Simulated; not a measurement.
# Quasiparticle gap of Ge7H (hydrogen-terminated (111) film, 14 layers), part 3 of 3

Wanted: the gap of Ge7H (hydrogen-terminated (111) film, 14 layers) with a many-body correction, and the time that it takes.

PBEsol, then G0W0 on it, plane waves, PAW. Known limits of the many-body steps: finite bands, screening cutoff and k mesh; no spin-orbit coupling in G0W0.

So far. Step 3 (Bands along the symmetry lines): Over mesh and path the gap is 0.229 eV, direct, at k = Γ. The program's warnings for this run: xc potential rough in thin density. Step 4 (The quasiparticle correction): Over 5 of 7 irreducible mesh points the G0W0 gap is 0.720 eV, direct, at k = Γ. The PBEsol gap of this run on the mesh is 0.228 eV. The two states that bound the G0W0 gap lie that far apart at the start, so the correction of the gap is 0.720 − 0.228 = +0.492 eV.

## (5) Spin-orbit coupling in PBEsol

This run has two-component orbitals with spin-orbit coupling.

This step: DFT, PBEsol with spin-orbit coupling, plane waves, PAW; PAW set soft_1.

Input file input.yaml:

```yaml
crystal:
  lattice:
    - [4.000810168, 0.0, 0.0]
    - [-2.000405084, 3.4648032412, 0.0]
    - [0.0, 0.0, 70.1]
  atoms:
    - { symbol: Ge, position: [0.3333333333, 0.6666666667, 0.3548034974] }
    - { symbol: Ge, position: [0.0, 0.0, 0.3659580372] }
    - { symbol: Ge, position: [0.0, 0.0, 0.4008319631] }
    - { symbol: Ge, position: [0.6666666667, 0.3333333333, 0.4125004126] }
    - { symbol: Ge, position: [0.6666666667, 0.3333333333, 0.4474867353] }
    - { symbol: Ge, position: [0.3333333333, 0.6666666667, 0.4591571003] }
    - { symbol: Ge, position: [0.3333333333, 0.6666666667, 0.4941634775] }
    - { symbol: Ge, position: [0.0, 0.0, 0.5058365225] }
    - { symbol: Ge, position: [0.0, 0.0, 0.5408428997] }
    - { symbol: Ge, position: [0.6666666667, 0.3333333333, 0.5525132647] }
    - { symbol: Ge, position: [0.6666666667, 0.3333333333, 0.5874995874] }
    - { symbol: Ge, position: [0.3333333333, 0.6666666667, 0.5991680369] }
    - { symbol: Ge, position: [0.3333333333, 0.6666666667, 0.6340419628] }
    - { symbol: Ge, position: [0.0, 0.0, 0.6451965026] }
    - { symbol: H, position: [0.3333333333, 0.6666666667, 0.3326506623] }
    - { symbol: H, position: [0.0, 0.0, 0.6673493377] }
  periodic: [true, true, false]
kpoints:
  mp_grid: { grid: [6, 6, 1] }
  band_path:
    path: [[0.0, 0.0, 0.0], [0.5, 0.0, 0.0], [0.3333333333, 0.3333333333, 0.0]]
    npoints: 1
hamiltonian:
  xc: pbesol
  pseudopotentials: { kind: paw_fr, paw: { folder: soft_1 }, xc_functional: pbe }
scf:
  occupations: { method: fermi_dirac, width: 0.02 }
  n_extra_bands: 18
magnetization:
  noncollinear: true
  spin_orbit: true
output:
  eigenvalues: true
  forces: true
  stress: true
```

The run is started by

```console
$ dft run input.yaml --threads 3 --pin off --max-ram 92160MiB --backend cuda --events-out ev --progress --plain --runs-dir out --devices 1 --max-vram 13GiB
```

Numbers of over 12 decimals in the logs are rounded to 6 here.

Output:

```text
[...]
GPUs: using 1 of 1 available (devices: 1).
[...]
non-collinear run that drives no moment, with spin-orbit: no starting moment large enough to seed its density (crystal.atoms[].spin), no starting occupations that ask for one, no magnetisation constraint and no magnetic field, so the semilocal B_xc is pinned to zero
[...]
GPU FFT provider: cuFFT
GPU libraries: cuBLAS 13.8.2, cuFFT 12.4.0, cuSOLVER 12.3.4
Crystal: 16 atoms, lattice volume = 971.728 Å³
Basis set: ecut = 420 eV, 19147 PW (Γ), exchange–correlation on 54×54×960 points (8 copies of the dense FFT grid, shifted against one another)
Bands: 216, of which v1, the nominal top of the filled ones, is band 198 counted from 1 (197 counted from 0)
Symmetry: 12 space group operations + 12 with time reversal
[...]
k-points: 7 of 36
Projection manifold: j_resolved (fully-relativistic pseudo-atomic orbitals)
[...]
GPU buffer pool allocated for 349920 grid points (all kernels)
[...]
SCF iter   1: F=—  HF=-59581.868274 eV  |F-HF|=—  |Δ(HF+E_count)|=         —  Δρ=2.37e-2  dr2=4.46e0  dr2_m=0.00e0 (ungated)  ethr=2.28e-3  |M|=0.00e0 ∫|m|=0.00e0 μB  |m|>n=0.0e0 m-floor=0.0e0 τ_xc=0.0e0  β_m=0.30  ⟨swp⟩=1.7  Hψ=5078  notcnv=0
[...]
spin=Noncollinear: Resta preconditioning applied to the charge; magnetization (m_x, m_y, m_z) channels mix plain (no charge-response kernel on spin).
[...]
site 15: m = (+0.0000, +0.0000, +0.0000) μB, |m| = 0.0000 μB  (R = 0.64 Å)
Free energy (F): -59580.924553 eV
[...]
Internal energy: -59580.924207 eV  (E = F + TS)
E sigma→0 (E₀):  -59580.924380 eV
Entropy (-TS):   -0.000345 eV (-0.022 meV/atom)
Fermi energy:    -4.064777 eV
[...]
--- Forces (eV/Å), atoms counted from 1 ---
  atom   1  Ge    -0.00000000     0.00000000     0.00221997
  atom   2  Ge    -0.00000000    -0.00000000     0.00400851
  atom   3  Ge     0.00000000     0.00000000    -0.00187170
  atom   4  Ge     0.00000000    -0.00000000    -0.00072099
  atom   5  Ge    -0.00000000     0.00000000     0.00176479
  atom   6  Ge     0.00000000    -0.00000000    -0.00460112
  atom   7  Ge     0.00000000     0.00000000     0.00463603
  atom   8  Ge     0.00000000    -0.00000000    -0.00463603
[...]
atom  13  Ge     0.00000000     0.00000000    -0.00400851
  atom  14  Ge     0.00000000    -0.00000000    -0.00221997
  atom  15  H      0.00000000    -0.00000000    -0.00278965
  atom  16  H     -0.00000000     0.00000000     0.00278965
  max |Σ_I F_I| component: 1.16e-17 eV/Å
--- 2D stress c σ (N/m, compression-positive) ---
        1.164790       0.000000       0.000000
        0.000000       1.164790       0.000000
        0.000000       0.000000       0.000000
  P = ½ c Tr σ = 1.1648 N/m
--- Band table (eV; the first three rows and the last of 7) ---
  k-point 0: bands = [... 194 lower, -4.3072, -4.3072, -4.1307, -4.1307, -3.9986, -3.9986, -3.9084, -3.9084, ... 14 higher]
  k-point 1: bands = [... 194 lower, -4.8637, -4.8637, -4.6539, -4.6539, -2.9735, -2.9735, -2.5810, -2.5810, ... 14 higher]
  k-point 2: bands = [... 194 lower, -5.5659, -5.5659, -5.3437, -5.3437, -3.4974, -3.4974, -3.4188, -3.4188, ... 14 higher]
  k-point 6: bands = [... 194 lower, -6.6070, -6.6070, -6.6010, -6.6010, -2.5465, -2.5465, -2.5126, -2.5126, ... 14 higher]
[key lines of the parts left out:]
SCF converged after 9 iterations
Magnetization: |M| = 0.0000 μB,  M = (+0.0000, +0.0000, +0.0000) μB
```

Elapsed: 19 s, on 1 × NVIDIA H100 80GB HBM3 (shared by 6 runs) with 3 threads of AMD EPYC 7R13 (Zen 3), shared host; peak memory 1.6 GiB.

Numbers from this step:

- gap: 0.1320 eV
- valence top at: Γ
- conduction bottom at: Γ
- least direct gap: 0.1320 eV
- cell height: 70.1 Å
- thickness between outer atoms: 23.46 Å
- ionisation potential (top face): 4.130 eV
- electron affinity (top face): 3.998 eV

Over mesh and listed points the gap is 0.132 eV, direct, at k = Γ. PBEsol+SOC against PBEsol: 0.132 − 0.229 = −0.097 eV, with the same mesh, set of files (read in its fully relativistic form for the spin-orbit run) and cutoff, and both edges at the same k points. The spin-orbit run sees mesh and listed points alone, so its gap is an upper bound: the coupling can move an edge off these points, and the change over the zone, its sign included where it is small, is not known.

## (6) Side by side

Each gap is the least one over the points named; times are wall times on shared hosts, not benchmarks. A G0W0 time includes the run's own self-consistent start. Runs with listed points see these and the mesh alone, so an edge that moves elsewhere is missed. Rows marked * are further runs, not shown as steps, whose inputs differ from the G0W0 step on the same start in the columns given; solver thresholds can differ too. Rows marked ? have an edge level that the program doubts.

```
        level   mesh       files, cutoff  bands summed, screening                          points  gap (eV)  valence top  conduction bottom  least direct gap (eV)     time
       PBEsol  6×6×1  soft_1 PAW, 420 eV                        -                   mesh and path     0.229            Γ                  Γ                  0.229     13 s
   PBEsol+SOC  6×6×1  soft_1 PAW, 420 eV                        -          mesh and listed points     0.132            Γ                  Γ                  0.132     19 s
G0W0@PBEsol*?  6×6×1  soft_1 PAW, 420 eV               678, 41 eV  5 of 7 irreducible mesh points     0.809            Γ                  Γ                  0.809     88 s
  G0W0@PBEsol  6×6×1  soft_1 PAW, 420 eV              1532, 75 eV  5 of 7 irreducible mesh points     0.720            Γ                  Γ                  0.720  2.3 min
```

## (7) Summary of results

```json
{
 "PBEsol gap over mesh and path": "0.229 eV, direct, at k = Γ",
 "G0W0@PBEsol gap over 5 of 7 irreducible mesh points": "0.720 eV, direct, at k = Γ",
 "PBEsol+SOC gap over mesh and listed points": "0.132 eV",
 "GW settings": "6×6×1 mesh, 1433 empty bands, screening to 75 eV, PAW set soft_1 files",
 "known limits": "finite bands, screening cutoff and k mesh; no spin-orbit coupling in G0W0"
}
```

What this shows: Over 5 of 7 irreducible mesh points the G0W0 gap is 0.720 eV, direct, at k = Γ. The PBEsol gap of this run on the mesh is 0.228 eV. The two states that bound the G0W0 gap lie that far apart at the start, so the correction of the gap is 0.720 − 0.228 = +0.492 eV. The valence state moves by −4.399 − (−4.229) = −0.170 eV and the conduction state by −3.679 − (−4.000) = +0.321 eV, on the run's own scale; how far single levels stand from their limit in bands is not shown. Both edges that PBEsol shows over mesh and path lie at k points where levels were corrected. Levels at other points were not corrected, so a lower G0W0 gap elsewhere in the zone is not ruled out. From 678 bands and 41 eV to 1532 bands and 75 eV the gap moves by 0.720 − 0.809 = −0.089 eV; bands and screening cutoff rise together, so their parts are not told apart. Two runs can't test a law of convergence, so the limit is not known. PBEsol+SOC against PBEsol: 0.132 − 0.229 = −0.097 eV, with the same mesh, set of files (read in its fully relativistic form for the spin-orbit run) and cutoff, and both edges at the same k points. The spin-orbit run sees mesh and listed points alone, so its gap is an upper bound: the coupling can move an edge off these points, and the change over the zone, its sign included where it is small, is not known. What spin-orbit coupling does to the G0W0 levels was not computed, so no sum with the G0W0 gap is formed. The G0W0 runs are scalar-relativistic. No pair of G0W0 runs that differ in the mesh alone is shown (6×6×1 is a supercell whose nearest images lie 24 Å apart), so the error from the mesh is not known here. G0W0 is shown with one set of atomic data (soft_1 PAW), so the error from the files is not known here.

[Paths, hosts, dates, memory and timing lines, banners, echoed tables and standing remarks are left out of the program output.]

[Logs are printed without paths, hosts, clocks, repeated set-up lines and the standing remarks that a program may print on its own settings, such as how far it seeks lower states.]

[Runs of the session that timed out or met a known fault of the program may be left out.]

[Cells called generated may have been cut or substituted from an entry of the Crystallography Open Database or the Materials Project.]

[Hosts, paths, dates, database ids (printed as entryN), source tags and the programs' standing remarks are cut or masked in the printed files.]
